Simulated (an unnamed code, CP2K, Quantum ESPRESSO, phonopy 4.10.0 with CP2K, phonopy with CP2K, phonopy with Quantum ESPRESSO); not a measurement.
# HfTe3Pb (Pm-3m): converging finite-displacement phonons, part 2 of 2

Wanted: convergence of finite-displacement phonons of HfTe3Pb (Pm-3m).

Quantum ESPRESSO 7.5; DFT LDA, scalar-relativistic, plane waves, JTH PAW pseudopotentials (first level; the others are named where they enter).

So far, highest optical zone-centre mode (no LO-TO term) (cm⁻¹): step 5 (force constants by phonopy, Quantum ESPRESSO LDA (own cell)) 202; step 10 (from forces to phonons, shift 0.001 Å, LDA, phonopy 4.10.0 with CP2K) 200; step 13 (from forces to phonons, shift 0.005 Å, LDA, phonopy 4.10.0 with CP2K) 200; step 16 (from forces to phonons, shift 0.05 Å, LDA, phonopy 4.10.0 with CP2K) 200; step 19 (force constants by phonopy, shift 0.1 Å, LDA, phonopy 4.10.0 with CP2K) 201.

The structure was built from a prototype and need not be the compound's stable phase.

## (21) Forces on displaced atoms, shift 0.2 Å

Contents of forces.py:

```python
import os
import numpy as np
from ase.io import read, write
from ase.units import Rydberg
from ase.calculators.cp2k import CP2K
from glob import glob

INP = '''&FORCE_EVAL
 &DFT
  &XC
   &XC_FUNCTIONAL PADE
   &END
  &END
  &MGRID
   REL_CUTOFF 60
  &END
  &QS
   EPS_DEFAULT 1E-12
  &END
  &KPOINTS
   SCHEME MONKHORST-PACK 8 8 8
   GAMMA_CENTERED T
  &END
  &SCF
   EPS_SCF 2E-8
   SCF_GUESS ATOMIC
   ADDED_MOS 10
   &DIAGONALIZATION
   &END
   &MIXING
    METHOD BROYDEN_MIXING
    ALPHA 0.2
    NBUFFER 10
   &END
   &SMEAR
    METHOD FERMI_DIRAC
    ELECTRONIC_TEMPERATURE 1160
   &END
  &END
 &END
&END'''

def calculator(label):
    return CP2K(command='mpirun -n 4 cp2k.psmp -s', label=label, xc=None, basis_set='DZVP-MOLOPT-SR-GTH', basis_set_file='BASIS_MOLOPT',
                potential_file='GTH_POTENTIALS', pseudo_potential='GTH-PADE', cutoff=800 * Rydberg, max_scf=200,
                stress_tensor=False, print_level='MEDIUM', inp=INP)

forces = []
for name in sorted(glob('POSCAR-*')):
    atoms = read(name, format='vasp')
    atoms.calc = calculator(name.replace('POSCAR', 'disp'))
    forces.append(atoms.get_forces())
    print(name, 'energy', round(atoms.get_potential_energy(), 6), 'eV  largest force', round(float(abs(forces[-1]).max()), 5), 'eV/A', flush=True)
    atoms.calc.close()
np.save('forces.npy', np.array(forces))
```

Contents of POSCAR:

```
Pb Hf Te
 1.0000000000000000
     5.4549397000000024    0.0000000000000000    0.0000000000000000
     0.0000000000000000    5.4549397000000024    0.0000000000000000
     0.0000000000000000    0.0000000000000000    5.4549397000000024
 Pb  Hf  Te 
   1   1   3
Direct
  0.0000000000000000  0.0000000000000000  0.0000000000000000
  0.4999999999999999  0.4999999999999999  0.4999999999999999
  0.4999999999999999  0.4999999999999999  0.0000000000000000
  0.4999999999999999  0.0000000000000000  0.4999999999999999
  0.0000000000000000  0.4999999999999999  0.4999999999999999
```

Contents of displace.py:

```python
import phonopy
from phonopy.interface.calculator import read_crystal_structure, write_supercells_with_displacements

cell, info = read_crystal_structure('POSCAR', interface_mode='vasp')
ph = phonopy.Phonopy(cell, supercell_matrix=[1, 1, 1], primitive_matrix='P')
ph.generate_displacements(distance=0.2)
write_supercells_with_displacements('vasp', ph.supercell, ph.supercells_with_displacements)
ph.save('phonopy_disp.yaml')
print(len(ph.supercells_with_displacements), 'displaced supercells of', len(ph.supercell), 'atoms')
```

Run with:

```bash
$ python displace.py
$ python forces.py
```

The largest force components lie between 0.44 and 2.1 eV/Å.

## (22) From forces to phonons, shift 0.2 Å

Contents of phonons.py:

```python
import numpy as np
import phonopy

ph = phonopy.load('phonopy_disp.yaml', produce_fc=False, is_nac=False)
f = np.load('forces.npy')
ph.forces = f - f.mean(axis=1, keepdims=True)
ph.produce_force_constants()
ph.symmetrize_force_constants()
ph.run_qpoints([[0, 0, 0]])
print('THz', np.round(ph.qpoints.frequencies[0], 3))
ph.set_irreps([0, 0, 0], degeneracy_tolerance=0.05)
ph.show_irreps()
```

Run with:

```bash
$ python phonons.py
```

The highest optical mode goes from 202 cm⁻¹ in the first run to 206 cm⁻¹ in the same cell.

## (23) The two compared: Quantum ESPRESSO LDA JTH PAW 40 (own cell) and CP2K LDA DZVP-MOLOPT-SR-GTH 800, shift 0.2 A

Numbers from this step:

- root-mean-square difference: 21.97 cm⁻¹
- largest difference: 43.21 cm⁻¹

Optical modes, paired by symmetry label. Frequencies side by side, by row:

| q (reciprocal lattice) | mode | Quantum ESPRESSO LDA JTH PAW 40 (own cell) (cm⁻¹) | CP2K LDA DZVP-MOLOPT-SR-GTH 800, shift 0.2 A (cm⁻¹) |
| --- | --- | --- | --- |
| 0 0 0 | 1 | -75.55 | -70.31 |
| 0 0 0 | 2 | -75.55 | -70.31 |
| 0 0 0 | 3 | -75.55 | -70.31 |
| 0 0 0 | 4 | -66.75 | -62.47 |
| 0 0 0 | 5 | -66.75 | -62.47 |
| 0 0 0 | 6 | -66.75 | -62.47 |
| 0 0 0 | 7 | -31.82 | 11.39 |
| 0 0 0 | 8 | -31.82 | 11.39 |
| 0 0 0 | 9 | -31.82 | 11.39 |
| 0 0 0 | 13 | 202 | 206.2 |
| 0 0 0 | 14 | 202 | 206.2 |
| 0 0 0 | 15 | 202 | 206.2 |

The largest difference on the solved modes is 43.2 cm⁻¹, 21 % of the first level's highest frequency, on a mode that goes from 32i to 11 cm⁻¹.

## (24) All levels side by side

Results are set side by side.

Optical modes at the zone centre, no LO-TO term. Levels:

| level | volume (Å³/atom) | highest (cm⁻¹) | median (cm⁻¹) | lowest optical (cm⁻¹) | imaginary modes |
| --- | --- | --- | --- | --- | --- |
| Quantum ESPRESSO LDA JTH PAW 40 (own cell) | 32.46 | 202 | -49.3 | -75.5 | 9 |
| CP2K LDA DZVP-MOLOPT-SR-GTH 800, shift 0.02 A | 32.46 | 199.8 | -22.2 | -70.5 | 6 |
| CP2K LDA DZVP-MOLOPT-SR-GTH 800, shift 0.001 A | 32.46 | 199.7 | -22 | -70.5 | 6 |
| CP2K LDA DZVP-MOLOPT-SR-GTH 800, shift 0.005 A | 32.46 | 199.7 | -22 | -70.5 | 6 |
| CP2K LDA DZVP-MOLOPT-SR-GTH 800, shift 0.05 A | 32.46 | 199.9 | -23.3 | -70.5 | 6 |
| CP2K LDA DZVP-MOLOPT-SR-GTH 800, shift 0.1 A | 32.46 | 200.7 | -27.9 | -70.6 | 6 |
| CP2K LDA DZVP-MOLOPT-SR-GTH 800, shift 0.2 A | 32.46 | 206.2 | -25.5 | -70.3 | 6 |

The highest mode spans 199.7 to 206.2 cm⁻¹ over the rows.

## (25) Outcome

| Property | Result |
| --- | --- |
| space group after relaxation | Pm-3m |
| highest and lowest optical mode, Quantum ESPRESSO LDA JTH PAW 40 (own cell) | 202 and -76 cm⁻¹ |
| highest and lowest optical mode, CP2K LDA DZVP-MOLOPT-SR-GTH 800, shift 0.02 A | 200 and -70 cm⁻¹ |
| highest and lowest optical mode, CP2K LDA DZVP-MOLOPT-SR-GTH 800, shift 0.001 A | 200 and -70 cm⁻¹ |
| highest and lowest optical mode, CP2K LDA DZVP-MOLOPT-SR-GTH 800, shift 0.005 A | 200 and -70 cm⁻¹ |
| highest and lowest optical mode, CP2K LDA DZVP-MOLOPT-SR-GTH 800, shift 0.05 A | 200 and -70 cm⁻¹ |
| highest and lowest optical mode, CP2K LDA DZVP-MOLOPT-SR-GTH 800, shift 0.1 A | 201 and -71 cm⁻¹ |
| highest and lowest optical mode, CP2K LDA DZVP-MOLOPT-SR-GTH 800, shift 0.2 A | 206 and -70 cm⁻¹ |
| highest optical zone-centre mode (no LO-TO term) (first level) | 202.0 cm⁻¹ |

Beside shift 0.02 A, shift 0.001 A and shift 0.005 A hold all modes within the tolerance of 2 cm⁻¹, while shift 0.1 A moves one by 11.4 cm⁻¹. Against the plane-wave reference shift 0.02 A misses by 12 % of its highest frequency (root mean square), an offset that the series doesn't resolve (program, basis, potentials). With Quantum ESPRESSO LDA the optical modes of HfTe3Pb at the zone centre run from 76i to 202 cm⁻¹, so the structure is a saddle point at this level. Every level has imaginary modes at the zone centre, so this structure is a saddle point. All members share one cell. Only the limit of small shifts gives harmonic frequencies; anharmonic terms grow as the square of the shift, soonest in soft modes. Linewidths and thermal expansion are left out. Spin-orbit coupling is left out, which can matter for the heavy elements here. In a metal the frequencies hang on the k mesh and the smearing, most of all near Kohn anomalies. The unnamed code's run uses PAW files made for PBE under another functional. The structure is a hypothetical one, built on a prototype. The electrons are smeared by 0.0999611 eV in the forces, which acts like an electron temperature; in a metal or semimetal, modes can move by several per cent with it and with the k mesh.

[Host names and launcher messages were left out of these logs when they were recorded.]

[Logs are printed without paths, hosts, clocks, repeated set-up lines and the standing remarks that a program may print on its own settings, such as how far it seeks lower states.]

[Hosts, paths, dates, database ids (printed as entryN), source tags and the programs' standing remarks are cut or masked in the printed files.]
